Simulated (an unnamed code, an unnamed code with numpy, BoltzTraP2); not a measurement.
# Band extrema and thermoelectric coefficients of LiBeH3 (invented, perovskite type), part 2 of 3

Aim: where do the bands of LiBeH3 (invented, perovskite type) have their extrema, how heavy are electrons and holes, and what Seebeck coefficient follows?

unnamed code; DFT PBEsol, scalar-relativistic, plane waves, PAW.

So far, gap on the ground-state mesh (eV): step 2 (a first look on a coarse mesh) 0.171; step 3 (relaxing cell and atoms) 1.14; step 4 (relaxing cell and atoms, k-mesh 8×8×8, smearing width 0.02 eV) 1.15. The relaxed cell has a = 3.156 Å (conventional setting).

**6. Band mesh and path**

A mesh of 16×16×16 points at fixed density shows where the extrema lie and feeds the interpolation.

The input, input.yaml:

```yaml
crystal:
  lattice:
    - [3.1561177112, 0.0, 0.0]
    - [0.0, 3.1561177112, 0.0]
    - [0.0, 0.0, 3.1561177112]
  atoms:
    - { symbol: Li, position: [0.0, 0.0, 0.0] }
    - { symbol: Be, position: [0.5, 0.5, 0.5] }
    - { symbol: H, position: [0.5, 0.5, 0.0] }
    - { symbol: H, position: [0.5, 0.0, 0.5] }
    - { symbol: H, position: [0.0, 0.5, 0.5] }
kpoints:
  mp_grid: { grid: [8, 8, 8] }
  band_path:
    path:
      - [[0.0, 0.0, 0.0], [0.0, 0.5, 0.0], [0.5, 0.5, 0.0], [0.0, 0.0, 0.0], [0.5, 0.5, 0.5], [0.0, 0.5, 0.0]]
      - [[0.5, 0.5, 0.5], [0.5, 0.5, 0.0]]
    npoints: 8
hamiltonian:
  xc: pbesol
scf:
  occupations: { method: gaussian, width: 0.01 }
  n_extra_bands: 11
output:
  eigenvalues: true
  boltztrap: { nscf_kmesh: [16, 16, 16] }
checkpoint:
  read: start.run
  write: ck
  compress: false
  write_wavefunctions: false
  write_every: 100000
```

Command:

```sh
$ dft run input.yaml --threads 4 --pin off --max-ram 9216MiB --backend cpu --events-out ev --progress --plain --runs-dir out
```

Numbers of over 12 decimals in the logs are rounded to 6 here.

Log:

```text
Warning: checkpoint.read: basis.xc_grid differs: saved 2, current 1 (points along each axis for each point of the dense box; where the key is left out runs that use forces, runs that use the stress, dielectric runs by a finite field, finite-displacement phonons, runs of phonons.displacement_patterns under a GGA or a meta-GGA, phonons by method: dfpt, dielectric runs by the response, runs on support functions, runs on [...]
[...]
Crystal: 5 atoms, lattice volume = 31.438 Å³
Basis set: ecut = 420 eV, 619 PW (Γ)
Bands: 15, of which v1, the nominal top of the filled ones, is band 4 counted from 1 (3 counted from 0)
Symmetry: 48 space group operations
[...]
k-points: 35 of 512
[...]
SCF iter   1: F=—  HF=-340.942732 eV  |F-HF|=—  |Δ(HF+E_count)|=         —  Δρ=1.30e-6  dr2=4.33e-10  ethr=6.25e-8  ⟨swp⟩=2.9  Hψ=4323  notcnv=0
eigensolver tolerance schedule: the retry pair's looser diagonalisation over-reported the residual by 11527.56 of it (diagonalisation noise at 0.30 of the residual, at the tolerance the schedule requests for it); recorded, not acted on — ethr = c·dr2/N_el stays at c = 1.0e-1
[...]
SCF iter   2: F=-340.942732 eV  HF=-340.942732 eV  |F-HF|=2.72e-11  |Δ(HF+E_count)|=   2.39e-8  Δρ=5.72e-7  dr2=6.09e-11  ethr=5.42e-12  ⟨swp⟩=2.9  Hψ=966  notcnv=0
SCF 1 converged in 2 iterations: F = -340.942732 eV  dr2 = 6.09e-11
[...]
NSCF: frozen V_eff on 50 k-points
[...]
SCF converged after 2 iterations
Free energy (F): -340.942732 eV
[...]
Internal energy: -340.942732 eV  (E = F + TS)
E sigma→0 (E₀):  -340.942732 eV
Fermi energy:    4.921010 eV
[...]
--- Band table (eV; the first three rows and the last of 35) ---
  k-point 0: bands = [-42.3578, -6.7923, 3.5584, 3.5584, 6.6302, 6.6302, 6.6302, 14.5186, ... 7 higher]
  k-point 1: bands = [-42.3570, -6.6229, 2.0275, 3.6596, 6.8244, 6.8244, 8.3463, 14.6615, ... 7 higher]
  k-point 2: bands = [-42.3552, -6.1212, -0.1280, 3.9210, 7.3802, 7.3802, 10.7788, 15.1394, ... 7 higher]
  k-point 34: bands = [-42.3430, -0.8884, -0.8884, -0.8884, 5.4971, 6.1707, 6.1707, 6.1707, ... 7 higher]
```

It took 1.2 s on 4 threads of Intel Xeon Platinum 8259CL at 2.50GHz (Skylake/Cascade Lake), shared host; peak memory 0.31 GiB; 3.5 s of CPU time.

The electronic bands at the labelled points (eV, zero at the Fermi level of the run; v1 is the highest filled band, c1 the lowest empty one):

| point | v2 | v1 | c1 | c2 | c3 | c4 |
| --- | --- | --- | --- | --- | --- | --- |
| Γ | -1.36 | -1.36 | 1.71 | 1.71 | 1.71 | 9.60 |
| halfway | -5.05 | -1.00 | 2.46 | 2.46 | 5.86 | 10.22 |
| X | -7.89 | -0.58 | 3.72 | 3.72 | 7.57 | 7.57 |
| halfway | -7.53 | -3.38 | 3.42 | 4.30 | 5.71 | 7.97 |
| M | -7.11 | -6.38 | 1.47 | 5.09 | 7.65 | 7.65 |
| halfway | -5.35 | -3.38 | 3.17 | 4.08 | 6.33 | 7.87 |
| Γ | -1.36 | -1.36 | 1.71 | 1.71 | 1.71 | 9.60 |
| halfway | -4.82 | -4.82 | 1.43 | 5.31 | 5.31 | 6.97 |
| R | -5.81 | -5.81 | 0.58 | 1.25 | 1.25 | 1.25 |
| halfway | -7.10 | -4.11 | 1.86 | 3.09 | 3.99 | 6.39 |
| X | -7.89 | -0.58 | 3.72 | 3.72 | 7.57 | 7.57 |
| jump to R | -5.81 | -5.81 | 0.58 | 1.25 | 1.25 | 1.25 |
| halfway | -6.55 | -6.12 | 1.36 | 2.15 | 3.66 | 3.66 |
| M | -7.11 | -6.38 | 1.47 | 5.09 | 7.65 | 7.65 |

The electronic bands as a text plot (rows in eV, shown from -7.9 to 6.6 only):

```
    6.3 |                 + +++       ++            + ++       +
    5.7 |   +     + +      +                          ++
    5.1 |          + +++++              +++          +++      +
    4.5 |  +      +++     +    +     +            ++    +       +
    3.9 |      +++++       +++            +         ++   +   + +
    3.3 | +   +     +       +++            ++     +++ +++
    2.7 |   ++            +   ++++ ++      ++    +   +      + +
    2.1 |+++         +         +++           +   ++++      + +
    1.5 |             ++++        +++++++++  +++++++      +++++++
    0.9 |                                  +++++++        ++
    0.2 |
   -0.4 |      **                                        *
   -1.0 |  ****  *                                      *
   -1.6 |**       *             ***
   -2.2 |*         *           *** **                 **
   -2.8 | *                   *
   -3.4 |           *       ** *     *               *
   -4.0 |  *               *          **            *
   -4.6 |                 *   *         **        **
   -5.2 |   *        *      **            *      *
   -5.8 |    *        * **                 ******         ***
   -6.4 |              *  **                     *          *****
   -7.0 |     *      *****                        ***         ***
   -7.6 |      ******                                *****
         Γ      X      M          Γ            R        X|R     M
```

On this path the gap is indirect, 1.15 eV, with the valence top at X and the conduction bottom at R. The least direct gap is 3.07 eV.

**7. Curvature at the band edges**

Central differences along 13 directions give the curvature at each extremum. Two step lengths are used, which the caption names.

input.yaml, the sections that differ from step 6:

```yaml
kpoints:
  mp_grid: { grid: [8, 8, 8] }
output:
  eigenvalues: true
  eigenstates:
    kpoints:
      - [-0.5, -0.5, -0.5]
      - [-0.495981506, -0.5, -0.5]
      - [-0.5, -0.495981506, -0.5]
      - [-0.5, -0.5, -0.495981506]
      - [-0.497158496, -0.497158496, -0.5]
      - [-0.497158496, -0.502841504, -0.5]
      - [-0.497158496, -0.5, -0.497158496]
      - [-0.497158496, -0.5, -0.502841504]
      [... 98 more points cut here ...]
# crystal, hamiltonian, scf, checkpoint: as in step 6
```

Log:

```text
[...]
Crystal: 5 atoms, lattice volume = 31.438 Å³
Basis set: ecut = 420 eV, 619 PW (Γ)
Bands: 15, of which v1, the nominal top of the filled ones, is band 4 counted from 1 (3 counted from 0)
Symmetry: 48 space group operations
[...]
k-points: 35 of 512
[...]
SCF iter   2: F=-340.942732 eV  HF=-340.942732 eV  |F-HF|=2.72e-11  |Δ(HF+E_count)|=   2.39e-8  Δρ=5.72e-7  dr2=6.09e-11  ethr=5.42e-12  ⟨swp⟩=2.9  Hψ=966  notcnv=0
SCF 1 converged in 2 iterations: F = -340.942732 eV  dr2 = 6.09e-11
[...]
SCF converged after 2 iterations
Free energy (F): -340.942732 eV
[...]
Internal energy: -340.942732 eV  (E = F + TS)
E sigma→0 (E₀):  -340.942732 eV
Fermi energy:    4.921010 eV
[...]
--- Band table (eV; the first three rows and the last of 35) ---
  k-point 0: bands = [-42.3578, -6.7923, 3.5584, 3.5584, 6.6302, 6.6302, 6.6302, 14.5186, ... 7 higher]
  k-point 1: bands = [-42.3570, -6.6229, 2.0275, 3.6596, 6.8244, 6.8244, 8.3463, 14.6615, ... 7 higher]
  k-point 2: bands = [-42.3552, -6.1212, -0.1280, 3.9210, 7.3802, 7.3802, 10.7788, 15.1394, ... 7 higher]
  k-point 34: bands = [-42.3430, -0.8884, -0.8884, -0.8884, 5.4971, 6.1707, 6.1707, 6.1707, ... 7 higher]
```

Run time: 0.9 s. Hardware: 4 threads; peak memory 0.33 GiB; 2.6 s of CPU time.

Numbers from this step:

```
gap                             : 1.152 eV
least direct gap at the extrema : 4.298 eV
```

Principal masses from central differences at 0.008 and 0.03 1/Å; none where several bands meet, where no mass tensor could be fitted or where the gap at the point is too small for a parabola. Band extrema:

| band | point | k1 | k2 | k3 | valleys in the zone | degeneracy | E - E_VBM (eV) | direct gap there (eV) | m1 (m_e) | m2 (m_e) | m3 (m_e) | DOS mass of one valley (m_e) | conductivity mass (m_e) | non-parabolicity (1/eV) |
| --- | --- | --- | --- | --- | --- | --- | --- | --- | --- | --- | --- | --- | --- | --- |
| conduction | R | -0.5 | -0.5 | -0.5 | 1 | 1 | 1.152 | 6.386 | 0.553 | 0.553 | 0.553 | 0.553 | 0.553 | - |
| valence | X | 0 | 0 | -0.5 | 3 | 1 | 0 | 4.298 | 0.19 | 0.19 | 1.65 | 0.391 | 0.27 | - |

Cartesian directions of the cell. Directional masses, by row:

| band | point | branch from the edge | offset from the edge (eV) | m along 100 (m_e) | m along 010 (m_e) | m along 001 (m_e) | m along 110 (m_e) | m along 101 (m_e) | m along 011 (m_e) | m along 111 (m_e) |
| --- | --- | --- | --- | --- | --- | --- | --- | --- | --- | --- |
| conduction | R | 1 | 0 | 0.552 | 0.552 | 0.552 | 0.553 | 0.553 | 0.553 | 0.553 |
| valence | X | 1 | 0 | 0.19 | 0.19 | 1.65 | 0.19 | 0.341 | 0.341 | 0.27 |

The band alignment (eV, zero at the valence-band maximum):

|  | energy (eV) |
| --- | --- |
| conduction R | 1.15 |
| valence X | 0.00 |

The refined gap is 1.152 eV, within a few meV of the value on the ground-state mesh.

**8. Boltzmann transport at constant relaxation time**

The bands are interpolated by star functions and summed on a fine mesh. With rigid bands and one relaxation time τ, the Seebeck coefficient is free of τ and the conductivities scale with it.

This step: DFT PBEsol, scalar-relativistic, plane waves, PAW (unnamed code with numpy post-processing).

This step gave:

```yaml
hole_density_of_states_mass_at_300_k: 0.818 m_e, all valleys
electron_density_of_states_mass_at_300_k: 0.552 m_e, all valleys; rough where light
gap_used: 1.152 eV
```

Rigid bands, constant relaxation time; rows that the mesh does not resolve are left out; x, y and z agree. Transport, by row, the first 40 of 46 rows:

| T (K) | doping (cm^-3, + holes) | mu - E_VBM (eV) | S x (uV/K) | sigma/tau x (1/(Ω m s)) | kappa_e/tau x (W/(m K s)) | S² sigma/tau x (W/(m K² s)) | R_H, B along z (cm³/C) | Lorenz number (1e-8 V²/K²) | conductivity mass (m_e) | minority/majority carriers | mean S with tau ~ 1/DOS (uV/K) |
| --- | --- | --- | --- | --- | --- | --- | --- | --- | --- | --- | --- |
| 300 | -1.00e21 | 1.534 | -40.3 | 3.15e19 | 2.28e14 | 5.10e10 | -0.00249 | 2.41 | 0.895 | 3.20e-28 | -21.7 |
| 300 | -3.00e20 | 1.359 | -67.1 | 9.34e18 | 6.78e13 | 4.21e10 | -0.0151 | 2.42 | 0.905 | 9.20e-25 | -29 |
| 300 | -1.00e20 | 1.265 | -96.8 | 3.41e18 | 2.45e13 | 3.19e10 | -0.0564 | 2.4 | 0.827 | 1.00e-22 | -37.6 |
| 300 | -3.00e19 | 1.2 | -153.4 | 1.18e18 | 7.74e12 | 2.78e10 | -0.205 | 2.18 | 0.716 | 4.30e-21 | -86.2 |
| 300 | -1.00e19 | 1.159 | -228.7 | 4.24e17 | 2.59e12 | 2.21e10 | -0.627 | 2.04 | 0.665 | 6.30e-20 | -159.1 |
| 300 | -3.00e18 | 1.123 | -324.7 | 1.31e17 | 7.76e11 | 1.38e10 | -2.1 | 1.97 | 0.645 | 8.50e-19 | -253.7 |
| 300 | -1.00e18 | 1.093 | -417 | 4.41e16 | 2.58e11 | 7.67e9 | -6.31 | 1.95 | 0.639 | 8.20e-18 | -345.6 |
| 300 | -1.00e17 | 1.032 | -614.4 | 4.43e15 | 2.58e10 | 1.67e9 | -63.2 | 1.94 | 0.637 | 8.40e-16 | -542.7 |
| 300 | 1.00e17 | 0.135 | 665.8 | 1.02e16 | 5.69e10 | 4.54e9 | 51.6 | 1.85 | 0.275 | 8.40e-16 | 622.3 |
| 300 | 1.00e18 | 0.075 | 467.8 | 1.02e17 | 5.70e11 | 2.24e10 | 5.16 | 1.86 | 0.275 | 8.30e-18 | 424.4 |
| 300 | 3.00e18 | 0.0456 | 374 | 3.07e17 | 1.72e12 | 4.29e10 | 1.72 | 1.86 | 0.275 | 8.80e-19 | 330.9 |
| 300 | 1.00e19 | 0.0112 | 273.1 | 1.02e18 | 5.80e12 | 7.62e10 | 0.515 | 1.89 | 0.276 | 7.00e-20 | 231.2 |
| 300 | 3.00e20 | -0.1911 | 56.3 | 2.92e19 | 2.04e14 | 9.28e10 | 0.0172 | 2.33 | 0.289 | 9.30e-25 | 35 |
| 300 | 1.00e21 | -0.412 | 26 | 9.22e19 | 6.55e14 | 6.23e10 | 0.00507 | 2.37 | 0.306 | 5.40e-29 | 12.8 |
| 600 | -1.00e21 | 1.523 | -78.2 | 3.14e19 | 4.56e14 | 1.92e11 | -0.00251 | 2.42 | 0.899 | 8.60e-15 | -39.7 |
| 600 | -3.00e20 | 1.342 | -124.9 | 9.46e18 | 1.36e14 | 1.48e11 | -0.0137 | 2.4 | 0.894 | 9.50e-13 | -59.9 |
| 600 | -1.00e20 | 1.236 | -181.2 | 3.31e18 | 4.75e13 | 1.09e11 | -0.0507 | 2.39 | 0.851 | 2.20e-11 | -97.2 |
| 600 | -3.00e19 | 1.152 | -261.9 | 1.05e18 | 1.47e13 | 7.22e10 | -0.185 | 2.33 | 0.803 | 3.70e-10 | -171.5 |
| 600 | -1.00e19 | 1.088 | -348.1 | 3.60e17 | 4.96e12 | 4.36e10 | -0.57 | 2.3 | 0.782 | 3.90e-9 | -256.5 |
| 600 | -3.00e18 | 1.023 | -448.7 | 1.09e17 | 1.49e12 | 2.20e10 | -1.92 | 2.28 | 0.774 | 4.50e-8 | -356.7 |
| 600 | -1.00e18 | 0.9659 | -542.4 | 3.65e16 | 4.99e11 | 1.07e10 | -5.77 | 2.28 | 0.772 | 4.10e-7 | -450.3 |
| 600 | -1.00e17 | 0.8465 | -740.2 | 3.66e15 | 5.13e10 | 2.00e9 | -57.7 | 2.34 | 0.771 | 4.20e-5 | -648.1 |
| 600 | 1.00e17 | 0.3249 | 756.8 | 1.00e16 | 1.12e11 | 5.74e9 | 51.5 | 1.86 | 0.281 | 4.20e-5 | 710.3 |
| 600 | 1.00e18 | 0.2055 | 558.5 | 1.00e17 | 1.12e12 | 3.13e10 | 5.15 | 1.86 | 0.281 | 4.10e-7 | 512.2 |
| 600 | 3.00e18 | 0.148 | 464.2 | 3.01e17 | 3.36e12 | 6.48e10 | 1.72 | 1.86 | 0.281 | 4.50e-8 | 417.9 |
| 600 | 1.00e19 | 0.0835 | 361.5 | 1.00e18 | 1.12e13 | 1.31e11 | 0.515 | 1.87 | 0.282 | 3.90e-9 | 315.8 |
| 600 | 3.00e19 | 0.0201 | 269.8 | 3.00e18 | 3.42e13 | 2.18e11 | 0.172 | 1.9 | 0.282 | 3.80e-10 | 225.5 |
| 600 | 1.00e20 | -0.0645 | 175.7 | 9.89e18 | 1.18e14 | 3.05e11 | 0.0515 | 1.99 | 0.285 | 2.20e-11 | 135.6 |
| 600 | 3.00e20 | -0.1796 | 104.5 | 2.90e19 | 3.74e14 | 3.17e11 | 0.0171 | 2.15 | 0.292 | 8.00e-13 | 71.2 |
| 600 | 1.00e21 | -0.406 | 53.3 | 9.10e19 | 1.28e15 | 2.59e11 | 0.00511 | 2.34 | 0.31 | 3.00e-15 | 27.5 |
| 900 | -1.00e21 | 1.504 | -116.3 | 3.13e19 | 7.16e14 | 4.24e11 | -0.00261 | 2.54 | 0.9 | 3.80e-10 | -56.6 |
| 900 | -3.00e20 | 1.313 | -176 | 9.49e18 | 2.11e14 | 2.94e11 | -0.0123 | 2.47 | 0.891 | 1.50e-8 | -94.5 |
| 900 | -1.00e20 | 1.19 | -246.7 | 3.25e18 | 7.19e13 | 1.98e11 | -0.0438 | 2.46 | 0.868 | 2.20e-7 | -150.7 |
| 900 | -3.00e19 | 1.081 | -338.1 | 9.97e17 | 2.20e13 | 1.14e11 | -0.158 | 2.45 | 0.848 | 2.90e-6 | -236.6 |
| 900 | -1.00e19 | 0.9916 | -428.5 | 3.36e17 | 7.45e12 | 6.16e10 | -0.483 | 2.47 | 0.84 | 2.80e-5 | -325.5 |
| 900 | -3.00e18 | 0.8965 | -529.2 | 1.01e17 | 2.48e12 | 2.83e10 | -1.62 | 2.72 | 0.836 | 3.20e-4 | -426 |
| 900 | -1.00e18 | 0.811 | -610.3 | 3.41e16 | 1.51e12 | 1.27e10 | -4.67 | 4.94 | 0.829 | 0.0029 | -509.3 |
| 900 | -1.00e17 | 0.6484 | -184.2 | 6.48e15 | 4.18e12 | 2.20e8 | 11.4 | 71.8 | - | 0.19 | -175.3 |
| 900 | 1.00e17 | 0.5197 | 686.1 | 1.29e16 | 2.25e12 | 6.08e9 | 35.9 | 19.4 | - | 0.19 | 635.6 |
| 900 | 1.00e18 | 0.3571 | 611 | 9.85e16 | 1.93e12 | 3.68e10 | 5.12 | 2.17 | 0.287 | 0.0029 | 561.9 |

Mean of the diagonal. Table of Seebeck coefficient by p-type doping:

| p-type doping (cm^-3) | 300 K (μV/K) | 600 K (μV/K) | 900 K (μV/K) |
| --- | --- | --- | --- |
| 1.0e17 | 666 | 757 | 686 |
| 1.0e18 | 468 | 558 | 611 |
| 3.0e18 | 374 | 464 | 518 |
| 1.0e19 | 273 | 362 | 415 |
| 3.0e19 | - | 270 | 322 |
| 1.0e20 | - | 176 | 224 |
| 3.0e20 | 56.3 | 104 | 144 |
| 1.0e21 | 26 | 53.3 | 79 |

The density of states has structure finer than the step of the table below, so its rows give means over 0.1 eV, whole bins alone (the curve runs from -1.5 to 2.64 eV). Peaks (eV: height): -1.44: 0.397, 2.34: 1.52, 2.56: 1.59.

Density of states against energy, zero at the valence-band maximum; means over each step:

energy (eV), density of states (states/eV/cell) and a bar:
```
     -1.4       0.32 #######
     -1.3       0.32 #######
     -1.2       0.30 ######
     -1.1       0.28 ######
     -1.0       0.27 ######
     -0.9       0.26 #####
     -0.8       0.25 #####
     -0.7       0.19 ####
     -0.6       0.17 ####
     -0.5       0.14 ###
     -0.4       0.12 ###
     -0.3       0.10 ##
     -0.2       0.08 ##
     -0.1       0.05 #
      0.0       0.01 
      0.1       0.00 
      0.2       0.00 
      0.3       0.00 
      0.4       0.00 
      0.5       0.00 
      0.6       0.00 
      0.7       0.00 
      0.8       0.00 
      0.9       0.00 
      1.0       0.00 
      1.1       0.00 
      1.2       0.02 
      1.3       0.06 #
      1.4       0.10 ##
      1.5       0.15 ###
      1.6       0.21 ####
      1.7       0.26 #####
      1.8       0.33 #######
      1.9       0.54 ###########
      2.0       0.81 #################
      2.1       1.02 #####################
      2.2       1.10 #######################
      2.3       1.35 ############################
      2.4       1.42 ##############################
      2.5       1.41 ##############################
```

The hot, lightly doped rows show conduction by both carriers. Its onset is set by the gap, which a semilocal level does not get right.

Settings: bands on 16×16×16 points, 1115 star functions (5 a point), sums on 96×96×96; no shift of the gap.

The thermal density-of-states mass of electrons, 0.55 mₑ, agrees with 0.55 mₑ from the curvature and the valley count.

(Part 2 of 3 ends here.)

[Launcher and loader lines and one remark on files are left out of these logs.]

[Logs are printed without paths, hosts, clocks, repeated set-up lines and the standing remarks that a program may print on its own settings, such as how far it seeks lower states.]

[Hosts, paths, dates, database ids (printed as entryN), source tags and the programs' standing remarks are cut or masked in the printed files.]
